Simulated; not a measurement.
# Interface layers in Al/LiF/Pt, part 7 of 7

What does a monolayer at the interface do to tunnelling in Al/LiF/Pt? The lower electrode is Al fcc(111), the upper one Pt fcc(111); the barrier is LiF rock salt(111) (Li and Li faces). In the first transport cell, after relaxation, the nearest pair of electrode and barrier is Al–Li at 2.71 Å, along the normal, at the lower face and Pt–Li at 2.42 Å, along the normal, at the upper one. Added layers are forced onto the same net, whatever their own spacing. All share a net of side 2.857 Å, which strains the lower electrode by +0.0 %, the upper one by +1.8 % and the barrier by -0.7 %, against typed lattice constants near PBE's. The first steps treat the bulk electrodes alone.

PBE DFT, plane waves, PAW files (the session's first sound run).

So far, transmission at the Fermi level (a spin, zone mean): step 5 (the open system: T(E), inserted clean, atomic planes in the barrier 9) 1.0e-6; step 6 (conductance on a fine mesh, inserted clean, atomic planes in the barrier 9) 9.7e-7; step 11 (transmission over a wide range of energy, inserted 1 monolayer of Pd at the …) 5.1e-7.

## (12) Conductance on a fine mesh, inserted 1 monolayer of Pd at the left face, gap between the electrodes 16.25 Å

Level of this step: PBE DFT, plane waves, PAW files; ballistic transmission by layer matching between semi-infinite leads.

The conductance of the changed junction, on the mesh and energies of the first conductance run.

Input file input.yaml:

```yaml
crystal:
  lattice:
    - [2.857, 0.0, 0.0]
    - [-1.4285, 2.4742345786, 0.0]
    - [0.0, 0.0, 62.3073011427]
  atoms:
    - { symbol: Al, position: [0.66666667, 0.33333333, 0.1123463843] }
    - { symbol: Al, position: [0.0, 0.0, 0.1497010982] }
    - { symbol: Al, position: [0.33333333, 0.66666667, 0.187055812] }
    - { symbol: Al, position: [0.66666667, 0.33333333, 0.2244105259] }
    - { symbol: Al, position: [0.0, 0.0, 0.2617652397] }
    - { symbol: Al, position: [0.33333333, 0.66666667, 0.2991199536] }
    - { symbol: Al, position: [0.66666667, 0.33333333, 0.3364746674] }
    - { symbol: Al, position: [0.0, 0.0, 0.3735321939] }
    - { symbol: Pd, position: [0.33333333, 0.66666667, 0.4046884292] }
    - { symbol: Li, position: [0.33333333, 0.66666667, 0.4445856057] }
    - { symbol: F, position: [0.66666667, 0.33333333, 0.463133406] }
    - { symbol: Li, position: [0.0, 0.0, 0.4822064789] }
    - { symbol: F, position: [0.33333333, 0.66666667, 0.5009566908] }
    - { symbol: Li, position: [0.66666667, 0.33333333, 0.5199853072] }
    - { symbol: F, position: [0.0, 0.0, 0.5387425195] }
    - { symbol: Li, position: [0.33333333, 0.66666667, 0.5577748573] }
    - { symbol: F, position: [0.66666667, 0.33333333, 0.5765915996] }
    - { symbol: Li, position: [0.0, 0.0, 0.595272259] }
    - { symbol: Pt, position: [0.0, 0.0, 0.6343106858] }
    - { symbol: Pt, position: [0.33333333, 0.66666667, 0.6710586134] }
    - { symbol: Pt, position: [0.66666667, 0.33333333, 0.7071577804] }
    - { symbol: Pt, position: [0.0, 0.0, 0.7432569475] }
    - { symbol: Pt, position: [0.33333333, 0.66666667, 0.7793561145] }
    - { symbol: Pt, position: [0.66666667, 0.33333333, 0.8154552816] }
    - { symbol: Pt, position: [0.0, 0.0, 0.8515544486] }
    - { symbol: Pt, position: [0.33333333, 0.66666667, 0.8876536157] }
kpoints:
  mp_grid: { grid: [12, 12, 1] }
scf:
  occupations: { method: fermi_dirac, width: 0.1 }
  max_iter: 150
hamiltonian:
  xc: pbe
output:
  transmission:
    kmesh: [30, 30]
    e_range: [-0.26, 0.27]
    de: 0.0375
    leads: [[3, 4], [22, 23]]
```

Launch:

```console
> dft run input.yaml --threads 4 --pin off --max-ram 12288MiB --backend cpu --events-out ev --progress --plain --runs-dir out
```

Numbers of over 12 decimals in the logs are rounded to 6 here.

The program printed:

```text
[...]
Crystal: 26 atoms, lattice volume = 440.443 Å³
Basis set: ecut = 420 eV, 8657 PW (Γ)
Bands: 141, of which v1, the nominal top of the filled ones, is band 115 counted from 1 (114 counted from 0)
Symmetry: 6 space group operations
[...]
k-points: 19 of 144 (time reversal used)
[...]
channels       : 1.341111e0 a spin
[...]
slowest decay  : 0.0521 /Å at (0.3333, 0.3000)
[...]
filled         : 30.3 meV over the level at which it is neutral
    channels       : 1.936667e0 a spin
[...]
slowest decay  : 0.0662 /Å at (0.3333, 0.3000)
  junction   : crystal 0 to crystal 1, 14.45 to 46.74 Å
    transmission   : 4.141198e-7 a spin
[...]
resistance     : 2.1629e3 Ω µm² beyond half of each lead's own
[key lines of the parts left out:]
SCF converged after 11 iterations
Free energy (F): -115726.420778 eV
Fermi energy:    9.618075 eV
```

The job ended after 2.5 min (4 threads of Arm Neoverse V1, shared host; peak memory 2 GiB).

G = 4.6e8 S/m² (1/G = 2163 Ω µm²), 0.43 times the clean junction. The largest error estimate is 8.3 %, from the mesh across the current. In the worse lead the potential repeats within 18 meV, which the program lets pass, though it still puts 8.2 % of error on the junction's conductance through them.

## (13) The runs side by side

This step: Conductance with and without an inserted layer.

No new run: the results side by side.

Ladder, by row:

```csv
level,run,G (S/m²),resistance beyond half of each lead's own (Ω µm²),core seconds
clean,converged,1.08e9,925.1,487.2
2 monolayer of Co at the left face,converged,4.79e8,2086,1586
1 monolayer of Pd at the left face,converged,4.62e8,2163,543.3
```

## (14) A repeat with changed settings

This step: PBE DFT, plane waves, PAW files; ballistic transmission by layer matching between semi-infinite leads; changed: output.transmission.kpoints = null, output.transmission.kmesh = [8, 8, 1].

System of this step: Al/LiF/Pt. The cell holds 25 atoms: 8 Al, 5 Li, 4 F and 8 Pt. Cell: a = 2.857 Å, b = 2.857 Å, c = 60.623 Å, α = 90.0°, β = 90.0°, γ = 120.0°. Regions: left electrode, 8 atoms (8 Al); barrier, 9 atoms (5 Li and 4 F); right electrode, 8 atoms (8 Pt). Vacuum lies along c.

This run repeats an earlier one, its twin (the spectrum run, 9 atomic planes between the electrodes, clean), with one setting changed (output.transmission.kmesh; files written aside). The setting was drawn as a possible misstep, on purpose. Where the input is shown as a difference, that is against the step before, not the twin.

Input file input.yaml:

```yaml
crystal:
  lattice:
    - [2.857, 0.0, 0.0]
    - [-1.4285, 2.4742345786, 0.0]
    - [0.0, 0.0, 60.6231760268]
  atoms:
    - { symbol: Al, position: [0.66666667, 0.33333333, 0.1154673915] }
    - { symbol: Al, position: [0.0, 0.0, 0.1538598275] }
    - { symbol: Al, position: [0.33333333, 0.66666667, 0.1922522635] }
    - { symbol: Al, position: [0.66666667, 0.33333333, 0.2306446995] }
    - { symbol: Al, position: [0.0, 0.0, 0.2690371355] }
    - { symbol: Al, position: [0.33333333, 0.66666667, 0.3074295715] }
    - { symbol: Al, position: [0.66666667, 0.33333333, 0.3458220074] }
    - { symbol: Al, position: [0.0, 0.0, 0.384595876] }
    - { symbol: Li, position: [0.0, 0.0, 0.4293115667] }
    - { symbol: F, position: [0.33333333, 0.66666667, 0.4480204992] }
    - { symbol: Li, position: [0.66666667, 0.33333333, 0.4681804849] }
    - { symbol: F, position: [0.0, 0.0, 0.4869531659] }
    - { symbol: Li, position: [0.33333333, 0.66666667, 0.5070315457] }
    - { symbol: F, position: [0.66666667, 0.33333333, 0.5258160853] }
    - { symbol: Li, position: [0.0, 0.0, 0.5458532112] }
    - { symbol: F, position: [0.33333333, 0.66666667, 0.5645471547] }
    - { symbol: Li, position: [0.66666667, 0.33333333, 0.5842153256] }
    - { symbol: Pt, position: [0.66666667, 0.33333333, 0.624112051] }
    - { symbol: Pt, position: [0.0, 0.0, 0.6619205496] }
    - { symbol: Pt, position: [0.33333333, 0.66666667, 0.6990225594] }
    - { symbol: Pt, position: [0.66666667, 0.33333333, 0.7361245692] }
    - { symbol: Pt, position: [0.0, 0.0, 0.773226579] }
    - { symbol: Pt, position: [0.33333333, 0.66666667, 0.8103285889] }
    - { symbol: Pt, position: [0.66666667, 0.33333333, 0.8474305987] }
    - { symbol: Pt, position: [0.0, 0.0, 0.8845326085] }
kpoints:
  mp_grid: { grid: [12, 12, 1] }
scf:
  occupations: { method: fermi_dirac, width: 0.1 }
  max_iter: 150
hamiltonian:
  xc: pbe
output:
  transmission:
    kmesh: [8, 8, 1]
    e_range: [-4, 2]
    de: 0.1
    leads: [[3, 4], [21, 22]]
  dos: { projected: true, e_range: [-6, 5], de: 0.05 }
  write_potential: true
  write_density: true
  volumetric_format: npy
```

The program printed:

```text
Error: YAML parse error: error: line 41 column 5: invalid length 3, expected a tuple of size 2
  --> <input>:41:5
   |
39 | output:
40 |   transmission:
41 |     kmesh: [8, 8, 1]
   |     ^ invalid length 3, expected a tuple of size 2
42 |     e_range: [-4, 2]
43 |     de: 0.1
   |
```

Wall time 0.03 s (4 threads); peak memory 0.022 GiB.

The program refused the input before any cycle.

The program's message: “Error: YAML parse error: error: line 41 column 5: invalid length 3, expected a tuple of size 2”

The change that led to it: output.transmission.kmesh = [8, 8, 1].

## (15) What came out

| Item | Value |
| --- | --- |
| conductance, clean | 1.1e9 S/m² |
| conductance, 2 monolayer of Co at the left face | 4.8e8 S/m² |
| conductance, 1 monolayer of Pd at the left face | 4.6e8 S/m² |

What this shows: With 2 monolayer of Co at the left face the conductance is 0.44 times that of the clean junction. With 1 monolayer of Pd at the left face the conductance is 0.43 times that of the clean junction. The program's largest error estimate on these conductances is 18 %, from the leads' potential steps. No spin-orbit coupling, phonons, disorder or image charges enter; the interfaces are ordered, one cell wide and lattice-matched by strain. Semilocal gaps are too small, which can bring a band edge of the barrier nearer to the Fermi level than it is.

[Logs are printed without paths, hosts, clocks, repeated set-up lines and the standing remarks that a program may print on its own settings, such as how far it seeks lower states.]

[Hosts, paths, dates, database ids (printed as entryN), source tags and the programs' standing remarks are cut or masked in the printed files.]
